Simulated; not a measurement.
# Barriers and T(E) in SiC/AlN/NbN, part 4 of 6

Aim: where the metal's Fermi level sits in the semiconductor's gap in SiC/AlN/NbN, and what the stack passes. The semiconductor is SiC zinc blende(111), undoped, with its far face capped by hydrogen, and the metal is NbN rock salt(111), with AlN zinc blende(111) between them (whole bilayers). After relaxation the nearest pair at the metal is Nb–Al at 3.14 Å, at a slant. The common net has a side of 3.111 Å, which strains the semiconductor by +0.4 %, the layer between by +0.0 % and the metal by -0.5 %, against typed lattice constants near PBE's. The first steps treat the bulk crystals alone.

PBE DFT, plane waves, PAW files (the session's first sound run).

So far, transmission at the Fermi level (a spin, zone mean): step 5 (T(E) from the semiconductor into the metal, atomic planes …) 0.00108. Also channels of the lower lead: step 5 0.0278.

### Step 6. T(E) from the semiconductor into the metal, atomic planes in the barrier 6, gap between the electrodes 10.24 Å

Level of this step: PBE DFT, plane waves, PAW files; ballistic transmission by layer matching between semi-infinite leads.

System of this step: SiC/AlN/NbN. The cell holds 35 atoms: 7 C, 7 Si, 10 N, 3 Al, 7 Nb and 1 H. Its edges and angles: a = 3.111 Å, b = 3.111 Å, c = 57.641 Å, α = 90.0°, β = 90.0°, γ = 120.0°. Regions: left electrode, 14 atoms (7 C and 7 Si); barrier, 6 atoms (3 N and 3 Al); right electrode, 14 atoms (7 Nb and 7 N). Vacuum lies along c.

A thicker layer between them.

File input.yaml:

```yaml
crystal:
  lattice:
    - [3.111, 0.0, 0.0]
    - [-1.5555, 2.6942050312, 0.0]
    - [0.0, 0.0, 57.6412370854]
  atoms:
    - { symbol: C, position: [0.66666667, 0.33333333, 0.1405243955] }
    - { symbol: Si, position: [0.0, 0.0, 0.151439953] }
    - { symbol: C, position: [0.0, 0.0, 0.1843543201] }
    - { symbol: Si, position: [0.33333333, 0.66666667, 0.1952698775] }
    - { symbol: C, position: [0.33333333, 0.66666667, 0.2281842447] }
    - { symbol: Si, position: [0.66666667, 0.33333333, 0.2390998021] }
    - { symbol: C, position: [0.66666667, 0.33333333, 0.2720141693] }
    - { symbol: Si, position: [0.0, 0.0, 0.2829297267] }
    - { symbol: C, position: [0.0, 0.0, 0.3158440938] }
    - { symbol: Si, position: [0.33333333, 0.66666667, 0.3267596513] }
    - { symbol: C, position: [0.33333333, 0.66666667, 0.3596740184] }
    - { symbol: Si, position: [0.66666667, 0.33333333, 0.3705895758] }
    - { symbol: C, position: [0.66666667, 0.33333333, 0.4037027136] }
    - { symbol: Si, position: [0.0, 0.0, 0.4141020808] }
    - { symbol: "N", position: [0.0, 0.0, 0.4452577118] }
    - { symbol: Al, position: [0.33333333, 0.66666667, 0.4574560804] }
    - { symbol: "N", position: [0.33333333, 0.66666667, 0.4895507492] }
    - { symbol: Al, position: [0.66666667, 0.33333333, 0.5017796307] }
    - { symbol: "N", position: [0.66666667, 0.33333333, 0.5339682042] }
    - { symbol: Al, position: [0.0, 0.0, 0.5470034344] }
    - { symbol: Nb, position: [0.33333333, 0.66666667, 0.5917558152] }
    - { symbol: "N", position: [0.66666667, 0.33333333, 0.6118053879] }
    - { symbol: Nb, position: [0.0, 0.0, 0.6336877649] }
    - { symbol: "N", position: [0.33333333, 0.66666667, 0.6559488012] }
    - { symbol: Nb, position: [0.66666667, 0.33333333, 0.6782098376] }
    - { symbol: "N", position: [0.0, 0.0, 0.7004708739] }
    - { symbol: Nb, position: [0.33333333, 0.66666667, 0.7227319102] }
    - { symbol: "N", position: [0.66666667, 0.33333333, 0.7449929465] }
    - { symbol: Nb, position: [0.0, 0.0, 0.7672539828] }
    - { symbol: "N", position: [0.33333333, 0.66666667, 0.7895150191] }
    - { symbol: Nb, position: [0.66666667, 0.33333333, 0.8117760554] }
    - { symbol: "N", position: [0.0, 0.0, 0.8340370917] }
    - { symbol: Nb, position: [0.33333333, 0.66666667, 0.856298128] }
    - { symbol: "N", position: [0.66666667, 0.33333333, 0.8785591643] }
    - { symbol: H, position: [0.66666667, 0.33333333, 0.1214408357] }
kpoints:
  mp_grid: { grid: [12, 12, 1] }
scf:
  occupations: { method: fermi_dirac, width: 0.1 }
  max_iter: 150
hamiltonian:
  xc: pbe
efield:
  axis: 3
  dipole_correction: true
output:
  transmission:
    kmesh: [18, 18]
    e_range: [-2.5, 2.5]
    de: 0.05
    leads: [[5, 7], [27, 29]]
  dos: { projected: true, e_range: [-6, 5], de: 0.05 }
  write_potential: true
  write_density: true
  volumetric_format: npy
```

The run is started by

```bash
$ dft run input.yaml --threads 4 --pin off --max-ram 16384MiB --backend cpu --events-out ev --progress --plain --runs-dir out
```

Numbers of over 12 decimals in the logs are rounded to 6 here.

The program printed:

```text
[...]
Crystal: 35 atoms, lattice volume = 483.130 Å³
Basis set: ecut = 420 eV, 9373 PW (Γ)
Bands: 139, of which v1, the nominal top of the filled ones, is band 104 counted from 1 (103 counted from 0)
Symmetry: 6 space group operations
[...]
k-points: 19 of 144 (time reversal used)
[...]
SCF iter   1: F=—  HF=-43563.580714 eV  |F-HF|=—  |Δ(HF+E_count)|=         —  Δρ=6.26e-3  dr2=3.87e0  ethr=1.77e-3  p=-0.158 e·Å  D=-5.92e-2 V/Å  ΔV_dip=3.41 eV  dr2_dipole=2.01e-1  V_vac-E_F(+/−)=7.06/3.63 eV  ⟨swp⟩=7.8  Hψ=13107  notcnv=0  defer=135
[...]
SCF iter  23: F=-43563.341485 eV  HF=-43563.341485 eV  |F-HF|=1.15e-8  |Δ(HF+E_count)|=   1.69e-9  Δρ=3.74e-7  dr2=1.03e-8  ethr=4.83e-11  p=-0.213 e·Å  D=-7.99e-2 V/Å  ΔV_dip=4.60 eV  dr2_dipole=1.56e-9  V_vac-E_F(+/−)=7.36/2.76 eV  ⟨swp⟩=16.2  Hψ=9213  notcnv=0
[...]
SCF 1 converged in 23 iterations: F = -43563.341485 eV  dr2 = 1.03e-8
[...]
transmission: 183 of 1813 steps passed
transmission: 363 of 1813 steps passed
[...]
transmission: 1813 of 1813 steps passed
[...]
SCF converged after 23 iterations
Free energy (F): -43563.341485 eV
[...]
Internal energy: -43563.085620 eV  (E = F + TS)
E sigma→0 (E₀):  -43563.213553 eV
Entropy (-TS):   -0.255866 eV (-7.310 meV/atom)
Fermi energy:    9.612316 eV
Dipole field:    D = -0.079891 V/Å  (p = -0.213303 e·Å, saw-weighted, corrected)
Work function:   Φ+ = 7.3658 eV   Φ− = 2.7609 eV
[...]
--- Band table (eV; the first three rows and the last of 19) ---
  k-point 0: bands = [... 100 lower, 8.3331, 8.3331, 8.4285, 8.8534, 8.8534, 8.9843, 9.5339, 9.5339, ... 31 higher]
  k-point 1: bands = [... 100 lower, 8.3207, 8.5215, 8.6143, 8.8563, 9.0658, 9.1313, 9.5112, 9.6518, ... 31 higher]
  k-point 2: bands = [... 100 lower, 8.5081, 8.7126, 8.8853, 8.9874, 9.3615, 9.4599, 9.6211, 10.0367, ... 31 higher]
  k-point 18: bands = [... 100 lower, 9.2317, 9.3592, 9.6567, 9.9243, 10.0157, 10.0858, 10.4373, 10.4895, ... 31 higher]
--- Transmission ---
  basis      : 73 plane waves across, 49 finite elements along
  points     : 37, standing for a mesh of 18 x 18
[...]
channels       : 2.777778e-2 a spin
[...]
slowest decay  : 0.0758 /Å at (0.4444, 0.0556)
[...]
channels       : 1.672840e0 a spin
[...]
slowest decay  : 0.0103 /Å at (0.2778, 0.1667)
  junction   : crystal 0 to crystal 1, 16.94 to 41.53 Å
    transmission   : 1.138694e-3 a spin
[...]
```

The job ended after 2.7 min (4 threads of Arm Neoverse V2, shared host; peak memory 2.5 GiB; 11 min of CPU time).

This step gave:

```
free energy                                         : -43563.3415 eV
Fermi energy                                        : 9.612 eV
transmission at the Fermi level (a spin, zone mean) : 0.001139
potential step in the lower lead                    : 111.7 meV
potential step in the upper lead                    : 36.6 meV
```

One spin. Transmission, zone mean against energy, zero at the Fermi level:

```
energy (eV)  transmission, zone mean
     -2.400                   4.2e-4
     -2.200                   4.8e-4
     -2.000                  0.00228
     -1.850                  0.00983
     -1.800                  0.00365
     -1.600                   6.2e-4
     -1.400                        0
     -1.200                        0
     -1.000                        0
     -0.800                        0
     -0.600                        0
     -0.400                        0
     -0.200                        0
      0.000                  0.00114
      0.100                   0.0217
      0.200                  0.00598
      0.400                  0.00333
      0.600                  0.00291
      0.800                  0.00475
      1.000                   0.0178
      1.200                   0.0244
      1.400                   0.0376
      1.600                   0.0405
      1.800                   0.0663
      1.900                   0.0996
      2.000                   0.0839
      2.200                   0.0908
      2.300                    0.104
      2.400                   0.0921
```

One spin. The open channels, zone mean by energy, zero at the Fermi level:

```
energy (eV)  lower lead  upper lead
      -2.50       0.972       0.731
      -2.35        0.75        0.75
      -2.25       0.657       0.824
      -2.10       0.509       0.935
      -1.95       0.435        1.01
      -1.80       0.287        1.09
      -1.70       0.157        1.15
      -1.55      0.0463        1.15
      -1.40           0        1.28
      -1.30           0        1.35
      -1.15           0        1.33
      -1.00           0        1.46
      -0.90           0         1.5
      -0.75           0        1.48
      -0.60           0        1.57
      -0.45           0        1.74
      -0.35           0        1.80
      -0.20           0        1.83
      -0.05     0.00926        1.78
       0.00      0.0278        1.67
       0.05      0.0278        1.80
       0.20      0.0648        1.82
       0.35       0.120        1.91
       0.45       0.120        1.95
       0.60       0.176        2.04
       0.75       0.176        2.15
       0.90       0.231        2.32
       1.00       0.306        2.40
       1.15       0.306        2.43
       1.30       0.343        2.43
       1.40       0.361        2.68
       1.55       0.472        2.43
       1.70       0.528        2.34
       1.80       0.528        2.44
       1.95       0.602        2.17
       2.10       0.639        2.02
       2.25       0.713        1.70
       2.35       0.806        1.63
       2.50       0.898        1.55
```

Transmission over k1 and k2. At 0.0000 eV from the Fermi level.

Ten even steps from '0' (0.0000) to '9' (0.0538):
```
090000000900000000
000000000000000000
000000000000000000
000000000000000000
000000000000000000
000000000000000000
000000000000000000
000000000000000000
290000000000000009
000000000000000000
000000000000000000
000000000000000000
000000000000000000
000000000000000000
000000000000000000
000000000000000000
000000000900000009
200000000200000000
```
Columns: k1 (b1) from -0.5 to 0.444; rows upwards: k2 (b2) from -0.5 to 0.444.

Projected DOS an atom over height of the atomic layer and energy from the Fermi level. Layers: H C Si C Si C Si C Si C Si C Si C Si N Al N Al N Al Nb N Nb N Nb N Nb N Nb N Nb N Nb N; projections on atoms miss part of the total, and the computed bands can run out at the top of the range; a column is the mean of 3 neighbouring layers, the last of those left over.

Values in states/eV, 22 rows by 12 columns, each cell a mean:
```
0.20 0.19 0.19 0.15 0.17 0.13 0.27 0.62 0.36 0.45 0.37 0.42
0.26 0.24 0.30 0.26 0.27 0.20 0.35 0.82 0.53 0.61 0.51 0.30
0.27 0.31 0.36 0.30 0.41 0.26 0.33 0.65 0.44 0.52 0.47 0.26
0.23 0.29 0.40 0.32 0.37 0.25 0.16 0.52 0.39 0.47 0.40 0.62
0.17 0.13 0.16 0.19 0.29 0.32 0.11 0.52 0.49 0.83 0.56 1.14
0.13 0.15 0.17 0.15 0.20 0.23 0.11 1.01 0.81 1.22 0.77 0.90
0.05 0.11 0.12 0.15 0.21 0.13 0.07 1.29 0.89 1.45 0.87 0.86
0.02 0.06 0.07 0.07 0.08 0.05 0.06 1.12 0.65 1.03 0.63 0.77
0.01 0.05 0.07 0.06 0.11 0.05 0.05 0.77 0.43 0.78 0.38 0.51
0.00 0.01 0.02 0.03 0.05 0.02 0.08 0.66 0.41 0.66 0.37 0.41
0.00 0.00 0.00 0.01 0.02 0.01 0.11 0.64 0.38 0.55 0.37 0.33
0.00 0.00 0.00 0.00 0.00 0.00 0.07 0.49 0.34 0.42 0.37 0.37
0.02 0.01 0.00 0.00 0.00 0.01 0.19 0.51 0.25 0.40 0.24 0.63
0.13 0.14 0.08 0.06 0.01 0.03 0.35 0.66 0.21 0.30 0.25 1.44
0.21 0.40 0.27 0.29 0.05 0.03 0.34 0.40 0.15 0.27 0.18 1.07
0.31 0.63 0.42 0.53 0.18 0.14 0.50 0.29 0.15 0.18 0.14 0.58
0.34 0.62 0.40 0.64 0.35 0.43 0.34 0.14 0.10 0.07 0.08 0.44
0.34 0.64 0.48 0.63 0.47 0.83 0.60 0.10 0.10 0.11 0.15 0.95
0.33 0.65 0.51 0.59 0.46 0.75 0.43 0.07 0.17 0.15 0.11 0.05
0.31 0.57 0.45 0.59 0.46 0.86 0.38 0.21 0.41 0.33 0.36 0.16
0.33 0.44 0.34 0.48 0.42 0.72 0.35 0.40 0.66 0.55 0.70 0.26
0.39 0.34 0.36 0.43 0.41 0.51 0.33 0.88 1.43 1.24 1.49 0.38
```
Columns: height of the atomic layer (Å) from 7.94 to 50 (not evenly spaced); rows upwards: energy from the Fermi level (eV) from -6 to 5.

The semiconductor's channels close between -1.50 and -0.10 eV. In the worse lead the potential repeats within 112 meV, which the program flags as too much for a lead, so a field runs through the lead, as a polar stacking gives, or the lead is short. At one or more of this run's solves the program warned of density in the dipole ramp over its bound, where dipole, forces and levels can be off.

### Step 7. The contact's transmission, atomic planes in the barrier 8, gap between the electrodes 12.8 Å

System of this step: SiC/AlN/NbN. The cell holds 37 atoms: 7 C, 7 Si, 11 N, 4 Al, 7 Nb and 1 H. Its edges and angles: a = 3.111 Å, b = 3.111 Å, c = 60.202 Å, α = 90.0°, β = 90.0°, γ = 120.0°. Regions: left electrode, 14 atoms (7 C and 7 Si); barrier, 8 atoms (4 N and 4 Al); right electrode, 14 atoms (7 Nb and 7 N). Vacuum lies along c.

A thicker layer between them.

File input.yaml:

```yaml
crystal:
  lattice:
    - [3.111, 0.0, 0.0]
    - [-1.5555, 2.6942050312, 0.0]
    - [0.0, 0.0, 60.2015141413]
  atoms:
    - { symbol: C, position: [0.66666667, 0.33333333, 0.1345481109] }
    - { symbol: Si, position: [0.0, 0.0, 0.1449994466] }
    - { symbol: C, position: [0.0, 0.0, 0.1765140167] }
    - { symbol: Si, position: [0.33333333, 0.66666667, 0.1869653524] }
    - { symbol: C, position: [0.33333333, 0.66666667, 0.2184799226] }
    - { symbol: Si, position: [0.66666667, 0.33333333, 0.2289312583] }
    - { symbol: C, position: [0.66666667, 0.33333333, 0.2604458284] }
    - { symbol: Si, position: [0.0, 0.0, 0.2708971641] }
    - { symbol: C, position: [0.0, 0.0, 0.3024117342] }
    - { symbol: Si, position: [0.33333333, 0.66666667, 0.3128630699] }
    - { symbol: C, position: [0.33333333, 0.66666667, 0.3443776401] }
    - { symbol: Si, position: [0.66666667, 0.33333333, 0.3548289758] }
    - { symbol: C, position: [0.66666667, 0.33333333, 0.3865338631] }
    - { symbol: Si, position: [0.0, 0.0, 0.3964909614] }
    - { symbol: "N", position: [0.0, 0.0, 0.4263215916] }
    - { symbol: Al, position: [0.33333333, 0.66666667, 0.4380011825] }
    - { symbol: "N", position: [0.33333333, 0.66666667, 0.4687309149] }
    - { symbol: Al, position: [0.66666667, 0.33333333, 0.480439721] }
    - { symbol: "N", position: [0.66666667, 0.33333333, 0.5112593644] }
    - { symbol: Al, position: [0.0, 0.0, 0.5229681705] }
    - { symbol: "N", position: [0.0, 0.0, 0.5537878139] }
    - { symbol: Al, position: [0.33333333, 0.66666667, 0.566268676] }
    - { symbol: Nb, position: [0.66666667, 0.33333333, 0.6091178074] }
    - { symbol: "N", position: [0.0, 0.0, 0.6283147029] }
    - { symbol: Nb, position: [0.33333333, 0.66666667, 0.6492664563] }
    - { symbol: "N", position: [0.66666667, 0.33333333, 0.6705807653] }
    - { symbol: Nb, position: [0.0, 0.0, 0.6918950742] }
    - { symbol: "N", position: [0.33333333, 0.66666667, 0.7132093832] }
    - { symbol: Nb, position: [0.66666667, 0.33333333, 0.7345236921] }
    - { symbol: "N", position: [0.0, 0.0, 0.7558380011] }
    - { symbol: Nb, position: [0.33333333, 0.66666667, 0.77715231] }
    - { symbol: "N", position: [0.66666667, 0.33333333, 0.798466619] }
    - { symbol: Nb, position: [0.0, 0.0, 0.8197809279] }
    - { symbol: "N", position: [0.33333333, 0.66666667, 0.8410952369] }
    - { symbol: Nb, position: [0.66666667, 0.33333333, 0.8624095458] }
    - { symbol: "N", position: [0.0, 0.0, 0.8837238548] }
    - { symbol: H, position: [0.66666667, 0.33333333, 0.1162761452] }
kpoints:
  mp_grid: { grid: [12, 12, 1] }
scf:
  occupations: { method: fermi_dirac, width: 0.1 }
  max_iter: 150
hamiltonian:
  xc: pbe
efield:
  axis: 3
  dipole_correction: true
output:
  transmission:
    kmesh: [18, 18]
    e_range: [-2.5, 2.5]
    de: 0.05
    leads: [[5, 7], [29, 31]]
  dos: { projected: true, e_range: [-6, 5], de: 0.05 }
  write_potential: true
  write_density: true
  volumetric_format: npy
```

The program printed:

```text
[...]
Crystal: 37 atoms, lattice volume = 504.589 Å³
Basis set: ecut = 420 eV, 9837 PW (Γ)
Bands: 145, of which v1, the nominal top of the filled ones, is band 108 counted from 1 (107 counted from 0)
Symmetry: 6 space group operations
[...]
k-points: 19 of 144 (time reversal used)
[...]
channels       : 1.672840e0 a spin
[...]
slowest decay  : 0.0106 /Å at (0.2778, 0.1667)
  junction   : crystal 0 to crystal 1, 16.94 to 44.35 Å
    transmission   : 2.903435e-4 a spin
[...]
[key lines of the parts left out:]
SCF converged after 18 iterations
Free energy (F): -44487.491018 eV
Fermi energy:    9.611620 eV
Dipole field:    D = -0.076449 V/Å  (p = -0.213181 e·Å, saw-weighted, corrected)
Work function:   Φ+ = 7.3634 eV   Φ− = 2.7612 eV
```

It took 2.7 min on 4 threads; peak memory 2.7 GiB.

One spin. Transmission, zone mean against energy, zero at the Fermi level:

```
energy (eV)  transmission, zone mean
      -2.50                   4.2e-4
      -2.45                  0.00926
      -2.35                   1.4e-4
      -2.25                   5.3e-5
      -2.10                   5.3e-5
      -1.95                   2.9e-4
      -1.80                  0.00365
      -1.70                   5.8e-4
      -1.55                   1.1e-4
      -1.40                        0
      -1.30                        0
      -1.15                        0
      -1.00                        0
      -0.90                        0
      -0.75                        0
      -0.60                        0
      -0.45                        0
      -0.35                        0
      -0.20                        0
      -0.05                   1.9e-5
       0.00                   2.9e-4
       0.05                  0.00127
       0.10                   0.0143
       0.20                  0.00231
       0.35                  0.00104
       0.45                  0.00101
       0.60                  0.00115
       0.75                  0.00148
       0.90                  0.00909
       1.00                  0.00726
       1.15                   0.0127
       1.30                   0.0282
       1.40                   0.0348
       1.55                   0.0294
       1.70                   0.0388
       1.80                   0.0670
       1.90                   0.0822
       1.95                   0.0628
       2.10                   0.0531
       2.25                   0.0490
       2.30                   0.0555
       2.35                   0.0491
       2.50                   0.0432
```

The semiconductor's channels close between -1.50 and -0.10 eV. In the worse lead the potential repeats within 113 meV, which the program flags as too much for a lead, so a field runs through the lead, as a polar stacking gives, or the lead is short. At one or more of this run's solves the program warned of density in the dipole ramp over its bound, where dipole, forces and levels can be off.

### Step 8. The series together

Times are for 4 threads of Arm Neoverse V2, shared host. The series side by side:

```csv
no.,gap between the electrodes (Å),potential step in the lower lead (meV),time,memory (GiB)
1,7.68,90.8,2.6 min,2.3
2,10.24,111.7,2.7 min,2.5
3,12.8,113,2.7 min,2.7
```

The runs together. Table of transmission, zone mean by energy, zero at the Fermi level:

```
energy (eV)     7.68    10.24     12.8
     -2.400  0.00343   4.2e-4   1.8e-4
     -2.200  0.00566   4.8e-4   2.3e-4
     -2.000   0.0369  0.00228   4.1e-4
     -1.800   0.0181  0.00365  0.00365
     -1.600  0.00282   6.2e-4   2.4e-4
     -1.400        0        0        0
     -1.200        0        0        0
     -1.000        0        0        0
     -0.800        0        0        0
     -0.600        0        0        0
     -0.400        0        0        0
     -0.200        0        0        0
      0.000  0.00108  0.00114   2.9e-4
      0.200  0.00938  0.00598  0.00231
      0.400   0.0217  0.00333  0.00105
      0.600   0.0111  0.00291  0.00115
      0.800   0.0216  0.00475  0.00181
      1.000   0.0692   0.0178  0.00726
      1.200   0.0550   0.0244   0.0159
      1.400   0.0850   0.0376   0.0348
      1.600   0.0879   0.0405   0.0350
      1.650    0.104   0.0400   0.0346
      1.800   0.0888   0.0663   0.0670
      1.900    0.115   0.0996   0.0822
      2.000   0.0798   0.0839   0.0572
      2.200   0.0733   0.0908   0.0445
      2.300   0.0803    0.104   0.0555
      2.400   0.0630   0.0921   0.0431
```

(Part 4 of 6 ends here.)

[Logs are printed without paths, hosts, clocks, repeated set-up lines and the standing remarks that a program may print on its own settings, such as how far it seeks lower states.]

[Hosts, paths, dates, database ids (printed as entryN), source tags and the programs' standing remarks are cut or masked in the printed files.]
